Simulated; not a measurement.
# TaInS3 (model cell, started as cubic perovskite with Ta in the octahedra): phonon inputs changed, part 2 of 2

Wanted: the effect of changed and faulty phonon settings on TaInS3 (model cell, started as cubic perovskite with Ta in the octahedra).

DFT PBE, scalar-relativistic, plane waves, PAW; PAW set soft_1.

So far, highest frequency on the path or at a solved wavevector (cm⁻¹): step 3 (the dispersion) 477.

The structure was built from a prototype and need not be the compound's stable phase.

### 5. Test: a typed displacement of 0.08 Å

The change under test: a typed displacement of 0.08 Å. A short step drowns in force noise and a long one picks up anharmonic terms. Against the base run the input also has finite displacements, to which this key belongs, in place of linear response, in the unit cell.

The input, input.yaml:

```yaml
crystal:
  lattice:
    - [4.8575955774, 0.0, 0.0]
    - [0.0, 4.8575955774, 0.0]
    - [0.0, 0.0, 4.8575955774]
  atoms:
    - { symbol: In, position: [0.0, 0.0, 0.0] }
    - { symbol: Ta, position: [0.5, 0.5, 0.5] }
    - { symbol: S, position: [0.5, 0.5, 0.0] }
    - { symbol: S, position: [0.5, 0.0, 0.5] }
    - { symbol: S, position: [0.0, 0.5, 0.5] }
kpoints:
  mp_grid: { grid: [8, 8, 8] }
hamiltonian:
  xc: pbe
  pseudopotentials: { kind: paw, paw: { folder: soft_1 } }
scf:
  occupations: { method: methfessel_paxton, width: 0.2 }
output:
  eigenvalues: true
phonons:
  method: fd
  supercell: [1, 1, 1]
  amplitude: 0.08
```

The run is started by

```console
> dft run input.yaml --threads 4 --pin off --max-ram 16384MiB --backend cpu --events-out ev --progress --plain --runs-dir out
```

Numbers of over 12 decimals in the logs are rounded to 6 here.

Output:

```text
[...]
Crystal: 5 atoms, lattice volume = 114.621 Å³
Basis set: ecut = 420 eV, 2205 PW (Γ), exchange–correlation on 72×72×72 points (8 copies of the dense FFT grid, shifted against one another)
Bands: 27, of which v1, the nominal top of the filled ones, is band 22 counted from 1 (21 counted from 0)
Symmetry: 48 space group operations
k-points: 35 of 512
[...]
SCF iter   1: F=—  HF=-18240.417753 eV  |F-HF|=—  |Δ(HF+E_count)|=         —  Δρ=2.55e-2  dr2=6.60e-1  ethr=3.10e-3  ⟨swp⟩=6.5  Hψ=4403  notcnv=0
[...]
SCF iter   9: F=-18240.237617 eV  HF=-18240.237617 eV  |F-HF|=1.16e-10  |Δ(HF+E_count)|=   1.45e-8  S|Δr|=    0.00e0  Δρ=8.55e-7  dr2=8.42e-10  ethr=2.27e-12  ⟨swp⟩=7.8  Hψ=5150  notcnv=0
SCF 1 converged in 9 iterations: F = -18240.237617 eV  dr2 = 8.42e-10
[...]
Symmetry: 6 space group operations
k-points: 65 of 512 (time reversal used)
[...]
SCF iter   9: F=-18240.237346 eV  HF=-18240.237346 eV  |F-HF|=0.00e0  |Δ(HF+E_count)|=  1.46e-11  S|Δr|=    0.00e0  Δρ=5.09e-8  dr2=3.59e-12  ethr=1.00e-12  ⟨swp⟩=5.0  Hψ=6543  notcnv=0
SCF 2 converged in 9 iterations: F = -18240.237346 eV  dr2 = 3.59e-12
[...]
SCF iter  10: F=-18240.235125 eV  HF=-18240.235125 eV  |F-HF|=7.28e-12  |Δ(HF+E_count)|=  3.64e-12  S|Δr|=    0.00e0  Δρ=9.17e-8  dr2=1.35e-11  ethr=1.00e-12  ⟨swp⟩=5.0  Hψ=6037  notcnv=0
SCF 3 converged in 10 iterations: F = -18240.235125 eV  dr2 = 1.35e-11
Symmetry: 2 space group operations
k-points: 150 of 512 (time reversal used)
[...]
SCF iter   9: F=-18240.224872 eV  HF=-18240.224872 eV  |F-HF|=2.18e-11  |Δ(HF+E_count)|=  9.46e-11  S|Δr|=    0.00e0  Δρ=1.69e-7  dr2=5.75e-11  ethr=1.00e-12  ⟨swp⟩=5.1  Hψ=15817  notcnv=0
SCF 4 converged in 9 iterations: F = -18240.224872 eV  dr2 = 5.75e-11
the harmonic batch is solved at displacements of 0.04 Å and a dr2 threshold of 1.0e-9 eV too, to whose constants those of the typed 0.08 Å and 1.0e-9 eV are held (scf.occupations.method, Limitations)
SCF iter   1: F=—  HF=-18240.417753 eV  |F-HF|=—  |Δ(HF+E_count)|=         —  Δρ=2.55e-2  dr2=6.60e-1  ethr=3.10e-3  ⟨swp⟩=6.5  Hψ=4403  notcnv=0
[...]
SCF iter   9: F=-18240.237617 eV  HF=-18240.237617 eV  |F-HF|=1.16e-10  |Δ(HF+E_count)|=   1.45e-8  S|Δr|=    0.00e0  Δρ=8.55e-7  dr2=8.42e-10  ethr=2.27e-12  ⟨swp⟩=7.8  Hψ=5150  notcnv=0
SCF 5 converged in 9 iterations: F = -18240.237617 eV  dr2 = 8.42e-10
[...]
SCF iter   8: F=-18240.237552 eV  HF=-18240.237552 eV  |F-HF|=1.46e-11  |Δ(HF+E_count)|=  1.13e-10  S|Δr|=    0.00e0  Δρ=1.09e-7  dr2=2.42e-11  ethr=1.00e-12  ⟨swp⟩=5.0  Hψ=6701  notcnv=0
SCF 6 converged in 8 iterations: F = -18240.237552 eV  dr2 = 2.42e-11
[...]
SCF iter   9: F=-18240.237072 eV  HF=-18240.237072 eV  |F-HF|=7.28e-12  |Δ(HF+E_count)|=  2.66e-10  S|Δr|=    0.00e0  Δρ=1.24e-7  dr2=2.69e-11  ethr=1.00e-12  ⟨swp⟩=5.0  Hψ=6800  notcnv=0
SCF 7 converged in 9 iterations: F = -18240.237072 eV  dr2 = 2.69e-11
[...]
SCF iter   8: F=-18240.234431 eV  HF=-18240.234431 eV  |F-HF|=0.00e0  |Δ(HF+E_count)|=  2.29e-10  S|Δr|=    0.00e0  Δρ=2.18e-7  dr2=6.25e-11  ethr=1.00e-12  ⟨swp⟩=5.0  Hψ=15866  notcnv=0
SCF 8 converged in 8 iterations: F = -18240.234431 eV  dr2 = 6.25e-11
WARN: the harmonic batch is taken at displacements of 0.04 Å and a dr2 threshold of 1.0e-9 eV from here on, in place of the typed 0.08 Å and 1.0e-9 eV, a step that its levels, its solves or its constants may not bear out (scf.occupations.method, Limitations); of what is allowed (1 % of a squared frequency or a pattern's product, and what the solves leave) the two part by 6.89
[...]
SCF iter   1: F=—  HF=-18240.417753 eV  |F-HF|=—  |Δ(HF+E_count)|=         —  Δρ=2.55e-2  dr2=6.60e-1  ethr=3.10e-3  ⟨swp⟩=6.5  Hψ=4403  notcnv=0
[...]
SCF iter   9: F=-18240.237617 eV  HF=-18240.237617 eV  |F-HF|=1.16e-10  |Δ(HF+E_count)|=   1.45e-8  S|Δr|=    0.00e0  Δρ=8.55e-7  dr2=8.42e-10  ethr=2.27e-12  ⟨swp⟩=7.8  Hψ=5150  notcnv=0
SCF 9 converged in 9 iterations: F = -18240.237617 eV  dr2 = 8.42e-10
[...]
SCF iter   7: F=-18240.237601 eV  HF=-18240.237601 eV  |F-HF|=1.46e-11  |Δ(HF+E_count)|=  3.31e-10  S|Δr|=    0.00e0  Δρ=2.57e-7  dr2=7.26e-11  ethr=1.00e-12  ⟨swp⟩=5.0  Hψ=6739  notcnv=0
SCF 10 converged in 7 iterations: F = -18240.237601 eV  dr2 = 7.26e-11
[...]
SCF iter   8: F=-18240.237484 eV  HF=-18240.237484 eV  |F-HF|=7.28e-12  |Δ(HF+E_count)|=  1.16e-10  S|Δr|=    0.00e0  Δρ=2.75e-7  dr2=9.06e-11  ethr=1.00e-12  ⟨swp⟩=5.8  Hψ=7232  notcnv=0
SCF 11 converged in 8 iterations: F = -18240.237484 eV  dr2 = 9.06e-11
[...]
SCF iter   8: F=-18240.236820 eV  HF=-18240.236820 eV  |F-HF|=3.64e-12  |Δ(HF+E_count)|=  5.82e-11  S|Δr|=    0.00e0  Δρ=1.24e-7  dr2=2.16e-11  ethr=1.00e-12  ⟨swp⟩=5.0  Hψ=15309  notcnv=0
SCF 12 converged in 8 iterations: F = -18240.236820 eV  dr2 = 2.16e-11
the harmonic batch is taken at displacements of 0.02 Å and a dr2 threshold of 1.0e-9 eV from here on, in place of 0.04 Å and 1.0e-9 eV, a step that its levels, its solves or its constants may not bear out (scf.occupations.method, Limitations); of what is allowed (1 % of a squared frequency or a pattern's product, and what the solves leave) the two part by 1.11
[...]
SCF iter   1: F=—  HF=-18240.417753 eV  |F-HF|=—  |Δ(HF+E_count)|=         —  Δρ=2.55e-2  dr2=6.60e-1  ethr=3.10e-3  ⟨swp⟩=6.5  Hψ=4403  notcnv=0
[...]
SCF iter   9: F=-18240.237617 eV  HF=-18240.237617 eV  |F-HF|=1.16e-10  |Δ(HF+E_count)|=   1.45e-8  S|Δr|=    0.00e0  Δρ=8.55e-7  dr2=8.42e-10  ethr=2.27e-12  ⟨swp⟩=7.8  Hψ=5150  notcnv=0
SCF 13 converged in 9 iterations: F = -18240.237617 eV  dr2 = 8.42e-10
[...]
SCF iter   7: F=-18240.237613 eV  HF=-18240.237613 eV  |F-HF|=3.64e-12  |Δ(HF+E_count)|=  8.00e-11  S|Δr|=    0.00e0  Δρ=1.31e-7  dr2=1.91e-11  ethr=1.00e-12  ⟨swp⟩=5.0  Hψ=6534  notcnv=0
SCF 14 converged in 7 iterations: F = -18240.237613 eV  dr2 = 1.91e-11
[...]
SCF iter   8: F=-18240.237584 eV  HF=-18240.237584 eV  |F-HF|=3.64e-12  |Δ(HF+E_count)|=  6.18e-11  S|Δr|=    0.00e0  Δρ=1.33e-7  dr2=2.03e-11  ethr=1.00e-12  ⟨swp⟩=5.2  Hψ=6952  notcnv=0
SCF 15 converged in 8 iterations: F = -18240.237584 eV  dr2 = 2.03e-11
[...]
SCF iter   7: F=-18240.237418 eV  HF=-18240.237418 eV  |F-HF|=1.46e-11  |Δ(HF+E_count)|=  2.55e-11  S|Δr|=    0.00e0  Δρ=2.13e-7  dr2=6.23e-11  ethr=1.00e-12  ⟨swp⟩=5.3  Hψ=16152  notcnv=0
SCF 16 converged in 7 iterations: F = -18240.237418 eV  dr2 = 6.23e-11
[...]
SCF converged after 9 iterations
[...]
Free energy (F): -18240.237617 eV
[...]
Internal energy: -18240.245717 eV  (E = F + TS)
E sigma→0 (E₀):  -18240.239642 eV
Entropy (-TS):   0.008100 eV (1.620 meV/atom)
Fermi energy:    7.700517 eV
[...]
--- Band table (eV; the first three rows and the last of 35) ---
  k-point 0: bands = [... 18 lower, 6.4344, 6.8435, 6.8435, 6.8435, 7.2211, 7.2211, 7.2211, 9.6216, ... 1 higher]
  k-point 1: bands = [... 18 lower, 6.3686, 6.5296, 6.7309, 6.7309, 7.2278, 7.9000, 7.9000, 9.6273, ... 1 higher]
  k-point 2: bands = [... 18 lower, 6.2192, 6.7618, 6.7618, 6.7830, 7.2443, 8.8268, 8.8268, 9.6392, ... 1 higher]
  k-point 34: bands = [... 18 lower, 4.5948, 7.7476, 7.7476, 7.7476, 10.0769, 10.0769, 10.0769, 13.8194, ... 1 higher]
--- Phonons: 3 displaced members + reference (amplitude 0.01 Å, Σ member SCF iterations 22) ---
  symmetry images taken by strict's conditions (phonons.symmetry_images: auto; settled by no image being taken that strict refuses)
  ASR residual: 1.093e-3 → 0.000e0 eV/Å²; symmetrization residual: 5.256e-4 eV/Å²
  largest component of a force at the reference: 2.5e-29 eV/Å
  ASR residual per site (eV/Å²): 1.84e-5 1.08e-3 1.09e-3 1.09e-3 1.09e-3
[...]
```

Run time: 99 s. Hardware: 4 threads of Arm Neoverse V1, shared host; peak memory 0.68 GiB.

Numbers from this step:

| Item | Value |
| --- | --- |
| sum-rule residual before enforcement | 0.001093 eV/Å² |
| highest optical mode at the zone centre (no LO-TO term) | 301.8 cm⁻¹ |
| lowest optical zone-centre mode | -42.98 cm⁻¹ |

Patterns of degenerate modes are one choice out of their space. The modes at Γ (shares of kinetic energy by element, %) (negative means imaginary):

```
mode  frequency (cm⁻¹)  symmetry  In %  Ta %  S %
   1             -43.0       T1u    12    12   76
   2             -43.0       T1u    12    12   76
   3             -43.0       T1u    12    12   76
   4               0.0  acoustic    29    46   25
   5               0.0  acoustic    29    46   25
   6               0.0  acoustic    29    46   25
   7              26.3       T1u    59    41    1
   8              26.3       T1u    59    41    1
   9              26.3       T1u    59    41    1
  10             112.4       T2u     0     0  100
  11             112.4       T2u     0     0  100
  12             112.4       T2u     0     0  100
  13             301.8       T1u     0     1   99
  14             301.8       T1u     0     1   99
  15             301.8       T1u     0     1   99
```

With finite displacements and a typed displacement of 0.08 Å in place of linear response, the modes at Γ move by less than 0.1 cm⁻¹. The program judged the typed step too long and went on with 0.01 Å, as its log says.

### 6. Outcome

```
highest optical mode at the zone centre (no LO-TO term), base                           : 302 cm⁻¹
lowest optical zone-centre mode, base                                                   : -43.0 cm⁻¹
highest optical mode at the zone centre (no LO-TO term), a typed displacement of 0.08 Å : 302 cm⁻¹
lowest optical zone-centre mode, a typed displacement of 0.08 Å                         : -43.0 cm⁻¹
```

Of the tests that ran, the largest move (170.6 cm⁻¹) comes with a smaller cell. With a smaller cell the modes on the same q mesh, paired by rank, move by up to 170.6 cm⁻¹, and the result is not to be trusted. With finite displacements and a typed displacement of 0.08 Å in place of linear response, the modes at Γ move by less than 0.1 cm⁻¹. The program judged the typed step too long and went on with 0.01 Å, as its log says. The base run itself has imaginary modes: it ran to its end, but the structure is not a minimum. With no gap, or one that is small against the smearing, the frequencies hang on the k mesh and the smearing, most of all near Kohn anomalies. A semilocal functional can close a gap that the real compound would have, so the metallic treatment may be an artefact of the level. Spin-orbit coupling is left out, which can matter for the heavy elements here. The starting cell was built on a prototype and not taken from a measurement, so the phase need not exist. These are harmonic frequencies at zero temperature: anharmonic shifts, linewidths and thermal expansion are left out.

[Logs are printed without paths, hosts, clocks, repeated set-up lines and the standing remarks that a program may print on its own settings, such as how far it seeks lower states.]

[Hosts, paths, dates, database ids (printed as entryN), source tags and the programs' standing remarks are cut or masked in the printed files.]
